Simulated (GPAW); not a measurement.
# Work function of Bi2Te2S quintuple layer monolayer at several levels, part 2 of 2

How far do functional and basis move the work function of Bi2Te2S quintuple layer monolayer? Where a layer proves gapped, the work function hangs on where the smearing puts the Fermi level, and the band edges take its place.

GPAW 26.7.0; GPAW, PAW setups; layer in a repeated cell with vacuum, relaxation of atoms and in-plane cell (the session's first sound run).

So far, upper work function (eV): step 3 (the slab's potential, PBE, GPAW) 4.97; step 4 (GPAW, PAW setups) 5.15.

## Step 5: Self-consistent run: xc = "RPBE"

Level of this step: GPAW, PAW setups; slab in vacuum (GPAW).

The same geometry under RPBE, to see how far the functional moves the levels against the vacuum.

File run.py:

```python
import json
import numpy as np
from ase import Atoms
from gpaw import GPAW, PW

slab = Atoms(
    ['Te', 'Bi', 'S', 'Bi', 'Te'],
    positions=[
        [0.00000, 2.47366, 7.00000],
        [2.14225, 1.23683, 8.78533],
        [0.00000, 0.00000, 10.54106],
        [-0.00000, 2.47366, 12.29678],
        [2.14225, 1.23683, 14.08211]],
    cell=[[4.2845, -0.0, 0.0], [-2.14225, 3.71048, 0.0], [0.0, 0.0, 21.0821]],
    pbc=[True, True, False])

slab.calc = GPAW(mode=PW(400), xc='RPBE', kpts={'size': (9, 9, 1), 'gamma': True},
                 occupations={'name': 'fermi-dirac', 'width': 0.05}, nbands='160%',
                 convergence={'density': 1e-05}, maxiter=200,
                 poissonsolver={'dipolelayer': 'xy'},
                 symmetry={'tolerance': 1e-3}, txt='slab.txt')
result = {}
energy = slab.get_potential_energy()
fermi = slab.calc.get_fermi_level()
v = slab.calc.get_electrostatic_potential().mean((0, 1)) - fermi
n = slab.calc.get_pseudo_density().mean((0, 1))
L = slab.cell[2, 2]
z = np.arange(len(v)) * L / len(v)
low, high = slab.positions[:, 2].min(), slab.positions[:, 2].max()
below, above = np.interp([low - 4.8, high + 4.8], z, v)
slopes = [np.interp(x, z, np.gradient(v, z)) for x in (low - 4.8, high + 4.8)]
eps = np.array([[slab.calc.get_eigenvalues(k, s) for k in range(len(slab.calc.get_ibz_k_points()))]
                for s in range(slab.calc.get_number_of_spins())]) - fermi
top, bottom = eps[eps < 0].max(), eps[eps > 0].min()
dipole = slab.get_dipole_moment()[2]
print(f'energy {energy:.4f} eV, Fermi level {fermi:.4f} eV, dipole {dipole:.5f} e A')
print(f'potential 4.8 A off the faces, from the Fermi level: lower {below:.4f} eV, upper {above:.4f} eV')
print(f'slope of the potential there: lower {slopes[0]:.5f}, upper {slopes[1]:.5f} eV/A')
print(f'nearest levels on the mesh: {top:.4f} and {bottom:.4f} eV')
print('magnetic moment', round(slab.get_magnetic_moment(), 3))
result.update(energy=energy, fermi=fermi, dipole=dipole, below=below, above=above, slopes=slopes, edges=[top, bottom],
              z=z.tolist(), v=v.tolist(), n=n.tolist(), positions=slab.positions.tolist(),
              forces=slab.get_forces(apply_constraint=False).tolist(), moments=slab.get_magnetic_moments().tolist())
json.dump(result, open('result.json', 'w'))
```

The run is started by

```bash
$ OMP_NUM_THREADS=1 OPENBLAS_NUM_THREADS=1 python run.py
```

Log:

```text
energy -19.5332 eV, Fermi level 0.1387 eV, dipole -0.00025 e A
potential 4.8 A off the faces, from the Fermi level: lower 4.8579 eV, upper 4.8553 eV
slope of the potential there: lower -0.00017, upper 0.00017 eV/A
nearest levels on the mesh: -0.5959 and 0.4466 eV
magnetic moment 0.0
```

Wall time 38 s (1 thread of Intel Xeon at 2.60GHz (Ice Lake), shared host); peak memory 0.26 GiB.

Numbers from this step:

```yaml
dipole_along_the_normal: -2.47e-4 e·Å
levels_nearest_the_fermi_level_on_the_mesh: -0.5959, 0.4466 eV from the Fermi level
upper_work_function: 4.855 eV
lower_work_function: 4.858 eV
upper_ionisation_energy: 5.451 eV
```

The highest filled level lies 0.596 eV under the Fermi level, so the ionisation energy from the upper face is 4.855 + 0.596 = 5.451 eV, against 5.534 eV in the base run.

## Step 6: Self-consistent run: xc = "LDA"

The same geometry under LDA, to see how far the functional moves the levels against the vacuum.

run.py: that of step 5 with these lines changed.

```diff
@@ -16,3 +16,3 @@
 
-slab.calc = GPAW(mode=PW(400), xc='RPBE', kpts={'size': (9, 9, 1), 'gamma': True},
+slab.calc = GPAW(mode=PW(400), xc='LDA', kpts={'size': (9, 9, 1), 'gamma': True},
                  occupations={'name': 'fermi-dirac', 'width': 0.05}, nbands='160%',
```

Log:

```text
energy -24.1331 eV, Fermi level -0.2980 eV, dipole -0.00026 e A
potential 4.8 A off the faces, from the Fermi level: lower 5.2475 eV, upper 5.2449 eV
slope of the potential there: lower -0.00012, upper 0.00012 eV/A
nearest levels on the mesh: -0.5185 and 0.3644 eV
magnetic moment 0.0
```

Run time: 37 s. Hardware: 1 thread; peak memory 0.26 GiB.

Numbers from this step:

```yaml
dipole_along_the_normal: -2.59e-4 e·Å
levels_nearest_the_fermi_level_on_the_mesh: -0.5185, 0.3644 eV from the Fermi level
upper_work_function: 5.245 eV
lower_work_function: 5.248 eV
upper_ionisation_energy: 5.763 eV
```

The highest filled level lies 0.519 eV under the Fermi level, so the ionisation energy from the upper face is 5.245 + 0.519 = 5.763 eV, against 5.534 eV in the base run.

## Step 7: Self-consistent run: xc = "revPBE"

The same geometry under revPBE, to see how far the functional moves the levels against the vacuum.

run.py: that of step 6 with these lines changed.

```diff
@@ -16,3 +16,3 @@
 
-slab.calc = GPAW(mode=PW(400), xc='LDA', kpts={'size': (9, 9, 1), 'gamma': True},
+slab.calc = GPAW(mode=PW(400), xc='revPBE', kpts={'size': (9, 9, 1), 'gamma': True},
                  occupations={'name': 'fermi-dirac', 'width': 0.05}, nbands='160%',
```

Log:

```text
energy -19.7332 eV, Fermi level 0.1189 eV, dipole -0.00025 e A
potential 4.8 A off the faces, from the Fermi level: lower 4.8629 eV, upper 4.8603 eV
slope of the potential there: lower -0.00017, upper 0.00017 eV/A
nearest levels on the mesh: -0.5890 and 0.4394 eV
magnetic moment 0.0
```

Wall time 38 s (1 thread); peak memory 0.26 GiB.

This step gave:

```yaml
dipole_along_the_normal: -2.48e-4 e·Å
levels_nearest_the_fermi_level_on_the_mesh: -0.5890, 0.4394 eV from the Fermi level
upper_work_function: 4.860 eV
lower_work_function: 4.863 eV
upper_ionisation_energy: 5.449 eV
```

The highest filled level lies 0.589 eV under the Fermi level, so the ionisation energy from the upper face is 4.860 + 0.589 = 5.449 eV, against 5.534 eV in the base run.

## Step 8: Self-consistent run: xc = "vdW-DF2"

The same geometry under vdW-DF2, to see how far the functional moves the levels against the vacuum (the van der Waals functionals take revPBE setups).

run.py: that of step 7 with these lines changed.

```diff
@@ -16,3 +16,3 @@
 
-slab.calc = GPAW(mode=PW(400), xc='revPBE', kpts={'size': (9, 9, 1), 'gamma': True},
+slab.calc = GPAW(mode=PW(400), xc='vdW-DF2', kpts={'size': (9, 9, 1), 'gamma': True},
                  occupations={'name': 'fermi-dirac', 'width': 0.05}, nbands='160%',
```

Log:

```text
energy -595.0738 eV, Fermi level -0.0908 eV, dipole -0.00025 e A
potential 4.8 A off the faces, from the Fermi level: lower 5.2786 eV, upper 5.2760 eV
slope of the potential there: lower -0.00052, upper 0.00052 eV/A
nearest levels on the mesh: -0.5757 and 0.4330 eV
magnetic moment 0.0
```

It took 52 s on 1 thread; peak memory 0.46 GiB.

Numbers from this step:

* levels nearest the Fermi level on the mesh: -0.5757, 0.4330 eV from the Fermi level
* upper work function: 5.276 eV
* lower work function: 5.279 eV
* upper ionisation energy: 5.852 eV

The highest filled level lies 0.576 eV under the Fermi level, so the ionisation energy from the upper face is 5.276 + 0.576 = 5.852 eV, against 5.534 eV in the base run.

## Step 9: Real-space grid: mode = "fd"

A real-space grid is a second complete basis, so it checks the plane-wave result.

run.py: that of step 8 with these lines changed.

```diff
@@ -3,3 +3,3 @@
 from ase import Atoms
-from gpaw import GPAW, PW
+from gpaw import GPAW
 
@@ -16,3 +16,3 @@
 
-slab.calc = GPAW(mode=PW(400), xc='vdW-DF2', kpts={'size': (9, 9, 1), 'gamma': True},
+slab.calc = GPAW(mode='fd', h=0.18, xc='PBE', kpts={'size': (9, 9, 1), 'gamma': True},
                  occupations={'name': 'fermi-dirac', 'width': 0.05}, nbands='160%',
```

Log:

```text
energy -21.2379 eV, Fermi level -4.9695 eV, dipole 0.00034 e A
potential 4.8 A off the faces, from the Fermi level: lower 4.9708 eV, upper 4.9682 eV
slope of the potential there: lower -0.00019, upper 0.00019 eV/A
nearest levels on the mesh: -0.5658 and 0.4150 eV
magnetic moment 0.0
```

Elapsed: 3.6 min, on 1 thread; peak memory 0.79 GiB.

This step gave:

```
dipole along the normal                    : 3.36e-4 e·Å
levels nearest the Fermi level on the mesh : -0.5658, 0.4150 eV from the Fermi level
upper work function                        : 4.968 eV
lower work function                        : 4.971 eV
upper ionisation energy                    : 5.534 eV
```

The electrostatic potential energy of an electron (without an applied field's), less the Fermi level, planar mean oscillates, so the rows of the table below give means over windows of 1.91 Å about each position, cut where the curve ends. Its maxima inside the range that stand out by 2 % of the span (Å: eV): 7.9: -3.14, 9.8: -0.925, 11.3: -0.926, 13.2: -3.14. Its minima: 7.0: -12.8, 8.8: -13.6, 10.5: -8.84, 12.3: -13.6, 14.1: -12.8.

Electrostatic potential energy of an electron (without an applied field's), less the Fermi level, planar mean against z; means over each step:

| z (Å) | electrostatic potential energy of an electron (without an applied field's), less the Fermi level, planar mean (eV) |
| --- | --- |
| 0.95 | 4.97 |
| 2.86 | 4.97 |
| 4.77 | 4.73 |
| 6.68 | -5.23 |
| 8.59 | -7.64 |
| 10.50 | -3.68 |
| 12.41 | -7.56 |
| 14.32 | -5.52 |
| 16.23 | 4.67 |
| 18.14 | 4.97 |
| 20.05 | 4.97 |

The highest filled level lies 0.566 eV under the Fermi level, so the ionisation energy from the upper face is 4.968 + 0.566 = 5.534 eV, against 5.534 eV in the base run.

## Step 10: Atomic orbitals: mode = "lcao"

Atom-centred orbitals end a few angstrom from the surface, which tests how much the density's tail matters.

run.py: that of step 9 with these lines changed.

```diff
@@ -16,4 +16,4 @@
 
-slab.calc = GPAW(mode='fd', h=0.18, xc='PBE', kpts={'size': (9, 9, 1), 'gamma': True},
-                 occupations={'name': 'fermi-dirac', 'width': 0.05}, nbands='160%',
+slab.calc = GPAW(mode='lcao', basis='dzp', h=0.18, xc='PBE', kpts={'size': (9, 9, 1), 'gamma': True},
+                 occupations={'name': 'fermi-dirac', 'width': 0.05}, nbands='120%',
                  convergence={'density': 1e-05}, maxiter=200,
```

Log:

```text
energy -18.4586 eV, Fermi level -4.7710 eV, dipole 0.00034 e A
potential 4.8 A off the faces, from the Fermi level: lower 4.7723 eV, upper 4.7697 eV
slope of the potential there: lower -0.00000, upper -0.00000 eV/A
nearest levels on the mesh: -0.6041 and 0.4539 eV
magnetic moment 0.0
```

Elapsed: 48 s, on 1 thread; peak memory 0.34 GiB.

This step gave:

```
levels nearest the Fermi level on the mesh : -0.6041, 0.4539 eV from the Fermi level
upper work function                        : 4.770 eV
lower work function                        : 4.772 eV
upper ionisation energy                    : 5.374 eV
```

The electrostatic potential energy of an electron (without an applied field's), less the Fermi level, planar mean oscillates, so the rows of the table below give means over windows of 1.91 Å about each position, cut where the curve ends. Its maxima inside the range that stand out by 2 % of the span (Å: eV): 7.9: -3.37, 9.8: -0.998, 11.3: -0.999, 13.2: -3.37. Its minima: 7.0: -12.9, 8.8: -13.7, 10.5: -8.89, 12.3: -13.7, 14.1: -12.9.

Electrostatic potential energy of an electron (without an applied field's), less the Fermi level, planar mean against z; means over each step:

z (Å), electrostatic potential energy of an electron (without an applied field's), less the Fermi level, planar mean (eV) and a bar from the least value:
```
     0.95        4.8 ##############################
     2.86        4.8 ##############################
     4.77        4.6 ##############################
     6.68       -5.3 ######
     8.59       -7.8 
    10.50       -3.7 ##########
    12.41       -7.7 
    14.32       -5.6 #####
    16.23        4.5 #############################
    18.14        4.8 ##############################
    20.05        4.8 ##############################
```

The highest filled level lies 0.604 eV under the Fermi level, so the ionisation energy from the upper face is 4.770 + 0.604 = 5.374 eV, against 5.534 eV in the base run.

## Step 11: All levels side by side

Times are for 1 thread of Intel Xeon at 2.60GHz (Ice Lake), shared host. Results by setting:

```csv
no.,run,upper ionisation energy (eV),time,memory (GiB)
1,pw,5.534,38 s,0.26
2,optPBE vdW,5.732,65 s,0.46
3,RPBE,5.451,38 s,0.26
4,LDA,5.763,37 s,0.26
5,revPBE,5.449,38 s,0.26
6,vdW DF2,5.852,52 s,0.46
7,fd,5.534,3.6 min,0.79
8,lcao,5.374,48 s,0.34
```

## Step 12: Side by side

Results and costs are gathered.

This step: comparison of work functions, dipole and cost (GPAW 26.7.0).

Ladder, by row:

| step | code | work function, upper (eV) | work function, lower (eV) | dipole (e Å) | wall time (s) | peak memory (GiB) | threads |
| --- | --- | --- | --- | --- | --- | --- | --- |
| pw | GPAW | 4.968 | 4.97 | -2.50e-4 | 37.6 | 0.26 | 1 |
| optPBE-vdW | GPAW | 5.151 | 5.153 | -2.48e-4 | 64.59 | 0.46 | 1 |
| RPBE | GPAW | 4.855 | 4.858 | -2.47e-4 | 37.72 | 0.26 | 1 |
| LDA | GPAW | 5.245 | 5.248 | -2.59e-4 | 36.59 | 0.26 | 1 |
| revPBE | GPAW | 4.86 | 4.863 | -2.48e-4 | 38.33 | 0.26 | 1 |
| vdW-DF2 | GPAW | 5.276 | 5.279 | -2.48e-4 | 51.74 | 0.46 | 1 |
| fd | GPAW | 4.968 | 4.971 | 3.36e-4 | 217 | 0.79 | 1 |
| lcao | GPAW | 4.77 | 4.772 | 3.36e-4 | 47.6 | 0.34 | 1 |

## Step 13: A changed run

One more run, with changed settings.

This step: GPAW, PAW setups; slab in vacuum (GPAW 26.7.0).

run.py: that of step 10 with these lines changed.

```diff
@@ -3,3 +3,3 @@
 from ase import Atoms
-from gpaw import GPAW
+from gpaw import GPAW, PW
 
@@ -16,5 +16,5 @@
 
-slab.calc = GPAW(mode='lcao', basis='dzp', h=0.18, xc='PBE', kpts={'size': (9, 9, 1), 'gamma': True},
-                 occupations={'name': 'fermi-dirac', 'width': 0.05}, nbands='120%',
-                 convergence={'density': 1e-05}, maxiter=200,
+slab.calc = GPAW(mode=PW(400), xc='PBE', kpts={'size': (9, 9, 1), 'gamma': True},
+                 occupations={'name': 'fermi-dirac', 'width': 1.0}, nbands='160%',
+                 convergence={'density': 1e-05}, maxiter=100,
                  poissonsolver={'dipolelayer': 'xy'},
```

Log:

```text
energy -20.0265 eV, Fermi level 0.2136 eV, dipole -0.00025 e A
potential 4.8 A off the faces, from the Fermi level: lower 4.9894 eV, upper 4.9868 eV
slope of the potential there: lower -0.04268, upper 0.04268 eV/A
nearest levels on the mesh: -1.0287 and 0.0711 eV
magnetic moment 0.0
```

The job ended after 53 s (1 thread; peak memory 0.26 GiB).

The run finished. A setting was moved off its sound value on purpose, so it serves as a test and not as the result.

The fault put into the input: a smearing of electronvolts (width = 1.0).

## Step 14: Outcome

```yaml
work_function_both_faces_fermi_level_placed_in_the_gap_by_the_smearing: 4.97 eV
ionisation_energy_from_the_upper_face_highest_filled_level_on_the_mesh: 5.53 eV
electron_affinity_from_the_upper_face_lowest_empty_kohn_sham_level_on_the_mesh: 4.55 eV
dipole_along_the_normal: -2.5e-4 e Å, near the numerical noise
```

In words: With plane waves and PBE the ionisation energy from the upper face is 5.53 eV and the Kohn-Sham electron affinity 4.55 eV. The levels nearest the Fermi level on the mesh lie 0.981 eV apart, so the slab is gapped there: the smearing puts the Fermi level inside the gap, and from either face the ionisation energy is the work function plus 0.57 eV. Both are Kohn-Sham levels on the mesh, and semilocal gaps are too small, so the affinity tends to come out too large and the ionisation energy too small. Work functions of a gapped slab move with the place of the Fermi level in the gap; over the runs without a planted fault the highest filled level on the mesh lies 5.37 (lcao) to 5.85 eV (vdW-DF2) under the upper vacuum level. With elements this heavy, spin-orbit coupling can move band edges by tenths of an eV. The small printed dipole stands for a step of 2.8 meV from the lower to the upper face, and the probes find -2.6 meV; values this small are near the numerical noise of both. The layer's cell and atoms come from the relaxation; spin-orbit coupling and temperature are left out.

[Logs are printed without paths, hosts, clocks, repeated set-up lines and the standing remarks that a program may print on its own settings, such as how far it seeks lower states.]

[Hosts, paths, dates, database ids (printed as entryN), source tags and the programs' standing remarks are cut or masked in the printed files.]
